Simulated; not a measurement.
# Structural relaxation of NiGe, the end x = 1 of the MnP-type NiSi-NiGe line (64 atoms), part 2 of 4

Aim: bring NiGe, the end x = 1 of the MnP-type NiSi-NiGe line (64 atoms) to a nearby minimum of the energy and see what moves.

Kohn-Sham DFT, PBE, PAW (set soft_2), plane waves.

The cell: 32 Ni and 32 Ge. The host structure and its lattice constant were typed by rule, without a check against the phase diagram.

So far. Step 2 (Single point at the start): The r.m.s. force component of 0.29 eV/Å sets the starting point.

## Step 3: Cell and atoms relaxed

Cell and atoms are freed together, to release stress as well as forces.

Input file input.yaml:

```yaml
crystal:
  lattice:
    - [10.84, 0.0, 0.0]
    - [0.0, 6.92, 0.0]
    - [0.0, 0.0, 11.7]
  atoms:
    [... the 64 atom lines of step 2 ...]
magnetization:
  spin_polarized: true
kpoints:
  mp_grid: { grid: [2, 3, 2] }
hamiltonian:
  xc: pbe
scf:
  occupations: { method: fermi_dirac, width: 0.1 }
  lower_state_search: "off"
output:
  forces: true
relax:
  f_tol: 0.04
  max_steps: 150
  cell: {}
```

The run is started by

```bash
$ dft run input.yaml --threads 5 --pin off --max-ram 81920MiB --backend cuda --events-out ev --progress --plain --runs-dir out
```

Numbers of over 12 decimals in the logs are rounded to 6 here.

Log:

```text
[...]
GPU FFT provider: cuFFT
GPU libraries: cuBLAS 13.8.2, cuFFT 12.4.0, cuSOLVER 12.3.4
Crystal: 64 atoms, lattice volume = 877.650 Å³
Basis set: ecut = 420 eV, 17169 PW (Γ), exchange–correlation on 150×96×160 points (8 copies of the dense FFT grid, shifted against one another)
Bands: 630, of which v1, the nominal top of the filled ones, is band 512 counted from 1 (511 counted from 0)
Symmetry: 1 space group operations
[...]
k-points: 8 of 12 (time reversal used)
[...]
Starting moments: Σ|m| = 25.6 μB on 32 of 64 sites
[...]
GPU buffer pool allocated for 288000 grid points (all kernels)
[...]
SCF iter   1: F=—  HF=-324350.877103 eV  |F-HF|=—  |Δ(HF+E_count)|=         —  Δρ=1.29e-1 (↑2.77e-2 ↓1.29e-1)  dr2=1.75e2  dr2_m=2.52e1  M=2.285 μB ∫|m|=5.959 μB  β_m=0.30  ethr=3.10e-3  ⟨swp⟩=4.7  Hψ=30297  notcnv=0  defer=569
[...]
SCF iter  26: F=-324329.748441 eV  HF=-324329.748441 eV  |F-HF|=1.92e-9  |Δ(HF+E_count)|=   2.62e-9  Δρ=6.21e-7 (↑6.21e-7 ↓5.06e-7)  dr2=6.32e-9  dr2_m=2.42e-10  M=-0.000 μB ∫|m|=0.000 μB  ethr=1.00e-12  ⟨swp⟩=1.0  Hψ=24404  notcnv=0
[...]
SCF 1 converged in 26 iterations: F = -324329.748441 eV  dr2 = 6.32e-9
[...]
relax step   1: F+E_penalty+E_count = -324329.74844140 eV  Δ(F+E_penalty+E_count) = +0.000e0 eV  max|allowed force component| = 9.171e-1 eV/Å  Δτ_max = 0.0000 Å  P = -0.303 GPa  Ω = 877.650 Å³  (26 SCF iters, dr2 threshold 1.00e-7 eV, accepted)
[...]
relax step   2: F+E_penalty+E_count = -324330.34533018 eV  Δ(F+E_penalty+E_count) = -5.969e-1 eV  max|allowed force component| = 4.343e-1 eV/Å  Δτ_max = 0.0565 Å  P = -0.456 GPa  Ω = 879.740 Å³  energy of the carried Pulay correction = -7.067e-4 eV  (12 SCF iters, dr2 threshold 6.40e-6 eV, accepted)
[...]
relax step   3: F+E_penalty+E_count = -324330.54527545 eV  Δ(F+E_penalty+E_count) = -1.999e-1 eV  max|allowed force component| = 1.199e-2 eV/Å  Δτ_max = 0.0420 Å  P = +0.454 GPa  Ω = 875.455 Å³  energy of the carried Pulay correction = +7.437e-4 eV  (12 SCF iters, dr2 threshold 6.40e-6 eV, accepted)
[...]
relax step   4: F+E_penalty+E_count = -324330.54910605 eV  Δ(F+E_penalty+E_count) = -3.831e-3 eV  max|allowed force component| = 1.960e-3 eV/Å  Δτ_max = 0.0039 Å  P = -0.006 GPa  Ω = 878.472 Å³  energy of the carried Pulay correction = -2.783e-4 eV  (10 SCF iters, dr2 threshold 7.61e-7 eV, accepted)
[...]
relax step   5: F+E_penalty+E_count = -324330.54932722 eV  Δ(F+E_penalty+E_count) = -2.212e-4 eV  max|allowed force component| = 1.965e-3 eV/Å  Δτ_max = 0.0000 Å  P = -0.006 GPa  Ω = 878.472 Å³  stress off target by 1.76e-2 GPa  SCF on the basis re-selected at this cell (its energy is not comparable with the rows above)  (11 SCF iters)
basis re-selected at this cell: Δ(F+E_penalty+E_count) = -2.212e-4 eV, ΔP = +0.000 GPa vs the last step (what re-selecting the basis moved, of the pressure what is left beyond the Pulay correction that the steps carried, after the strain that the cell walked since its last selection, [...]
SCF converged after 11 iterations
Magnetization: -0.0000 μB (512.0000 up, 512.0000 down)
Absolute magnetization: 0.0000 μB (∫|ρ↑−ρ↓|, with the PAW one-centre terms)
[...]
Per-site moments (μB) at R_I (Å): [(-1.8869115925464307e-9, 0.971655), (-2.8384322163985223e-9, 0.971803), (-1.979117403057773e-9, 0.971789), (-1.7194129725384419e-9, 0.971720), (3.3003159609919763e-10, [...]
Free energy (F): -324330.549327 eV
[...]
Internal energy: -324329.993215 eV  (E = F + TS)
E sigma→0 (E₀):  -324330.271271 eV
Entropy (-TS):   -0.556112 eV (-8.689 meV/atom)
Fermi energy:    15.055543 eV
[...]
--- Forces (eV/Å), atoms counted from 1 ---
  atom   1  Ni    -0.00000754     0.00169899    -0.00031050
  atom   2  Ni     0.00068590    -0.00092059     0.00038832
  atom   3  Ni     0.00085221     0.00010711    -0.00034541
  atom   4  Ni     0.00153286    -0.00052737    -0.00030672
  atom   5  Ge    -0.00071787     0.00000123    -0.00006103
  atom   6  Ge     0.00085005    -0.00042314    -0.00034229
  atom   7  Ge     0.00030719    -0.00026019    -0.00072091
  atom   8  Ge    -0.00024050    -0.00024950    -0.00018616
  atom   9  Ni    -0.00096798     0.00077723     0.00025256
  atom  10  Ni     0.00086566    -0.00049934     0.00031205
  atom  11  Ni     0.00077883    -0.00039811    -0.00067395
  atom  12  Ni     0.00047625    -0.00014816     0.00035554
  atom  13  Ge    -0.00092420     0.00039443     0.00042438
  atom  14  Ge     0.00077559    -0.00040489    -0.00015944
[...]
atom  63  Ge    -0.00011896    -0.00016255    -0.00089858
  atom  64  Ge    -0.00048756    -0.00008240     0.00047906
  max |Σ_I F_I| component: 9.13e-7 eV/Å
--- Stress (GPa, compression-positive) ---
       -0.003386       0.000384       0.000679
        0.000384      -0.017627       0.000112
        0.000679       0.000112       0.002169
  P = ⅓ Tr σ = -0.0063 GPa (-0.063 kbar)
--- Band table (eV; the first three rows and the last of 16) ---
[...]
--- Relaxed structure (4 steps of the walk, 4 accepted, 1 SCFs on fresh bases) ---
  F+E_penalty+E_count = -324330.54932722 eV   max|allowed force component| = 1.965e-3 eV/Å   (the final SCF, on the basis selected at the relaxed cell)
  cell:  # Å, volume = 878.4724 Å³
    - [10.868504, -2.02644804036043e-5, -4.232888413004909e-5]
    - [-1.2936365718906066e-5, 6.884657, 1.5224623931269403e-6]
    - [-4.5687079734462574e-5, 2.5741054912695375e-6, 11.740215]
  atoms:
    - { symbol: Ni, position: [0.00278375, 0.125285, 0.095183] }
    - { symbol: Ni, position: [0.247515, 0.375454, 0.345150] }
    - { symbol: Ni, position: [0.497531, 0.375380, 0.404995] }
    - { symbol: Ni, position: [0.252730, 0.125427, 0.154991] }
[...]
- { symbol: Ge, position: [0.844976, 0.625389, 0.957500] }
```

The job ended after 52 s (1 × NVIDIA H100 80GB HBM3 with 5 threads of AMD EPYC 7R13 (Zen 3), shared host; peak memory 1.7 GiB).

That memory is the host's; the program planned up to 25.1 GiB on the GPU.

The program notes that the band table was not solved further than the SCF left it.

Step by step:

```tsv
step	energy less that of the first step (eV)	largest force component (eV/Å)	pressure (GPa)	volume (Å³)
1	0.0000	0.9171	-0.30	877.65
2	-0.5969	0.4343	-0.46	879.74
3	-0.7968	0.0120	0.45	875.45
4	-0.8007	0.0020	-0.01	878.47
5*	-0.8009	0.0020	-0.01	878.47
```

Relaxation steps marked * repeat the geometry before them on a plane-wave basis chosen anew for their cell, so energy and pressure can jump there.

```tsv
cell as run	before	after	change
a (Å)	10.840	10.869	+0.3 %
b (Å)	6.920	6.885	-0.5 %
c (Å)	11.700	11.740	+0.3 %
volume (Å³/atom)	13.71	13.73	+0.1 %
```

The atoms that moved most (Å, as changes of fractional coordinates times the final cell):

```tsv
atom	dx	dy	dz	length
Ge24	0.088	0.031	0.020	0.096
Ge40	0.092	-0.020	0.002	0.095
Ge13	0.082	-0.002	-0.041	0.092
Ge23	-0.079	-0.028	-0.034	0.091
Ge45	0.084	-0.008	-0.024	0.088
Ge61	0.086	-0.004	-0.018	0.088
Ge62	-0.083	0.005	0.004	0.083
Ge31	-0.081	-0.001	0.017	0.082
```

The relaxation changed the energy by -12.5 meV/atom, and atoms moved by 0.058 Å r.m.s., 0.096 Å at most.

## Step 4: Structure statistics after relaxation

Density 7.94 g/cm³, 13.73 Å³ an atom.

g(r), total and by pair (bins of 0.2 Å):

```tsv
r (Å)	total	Ge-Ge	Ge-Ni	Ni-Ni
2.30	0.97	0.00	1.94	0.00
2.50	4.50	0.00	9.02	0.00
2.70	0.00	0.00	0.00	0.00
2.90	2.03	2.65	0.00	5.45
3.10	0.00	0.00	0.00	0.00
3.30	0.49	1.98	0.00	0.00
3.50	1.83	5.50	0.00	1.86
3.70	0.40	0.00	0.81	0.00
3.90	0.35	1.42	0.00	0.00
4.10	1.92	0.00	3.17	1.35
4.30	1.75	0.00	1.20	4.62
4.50	0.82	0.00	0.52	2.23
4.70	0.72	2.88	0.00	0.00
4.90	0.90	0.00	1.81	0.00
5.10	0.65	0.00	1.30	0.00
5.30	0.39	0.00	0.77	0.00
5.50	1.28	1.44	1.47	0.74
5.70	1.35	0.69	2.00	0.69
5.90	1.42	4.39	0.00	1.27
6.10	0.73	0.57	0.59	1.17
6.30	0.28	0.56	0.00	0.55
6.50	1.56	1.06	1.04	3.10
6.70	1.10	0.00	1.49	1.44
6.90	2.08	2.30	2.07	1.87
7.10	0.11	0.00	0.00	0.43
7.30	1.02	0.81	1.63	0.00
7.50	0.58	0.00	0.77	0.80
7.70	1.01	1.86	0.92	0.36
```

[end of part 2 of 4]

[Logs are printed without paths, hosts, clocks, repeated set-up lines and the standing remarks that a program may print on its own settings, such as how far it seeks lower states.]

[Hosts, paths, dates, database ids (printed as entryN), source tags and the programs' standing remarks are cut or masked in the printed files.]
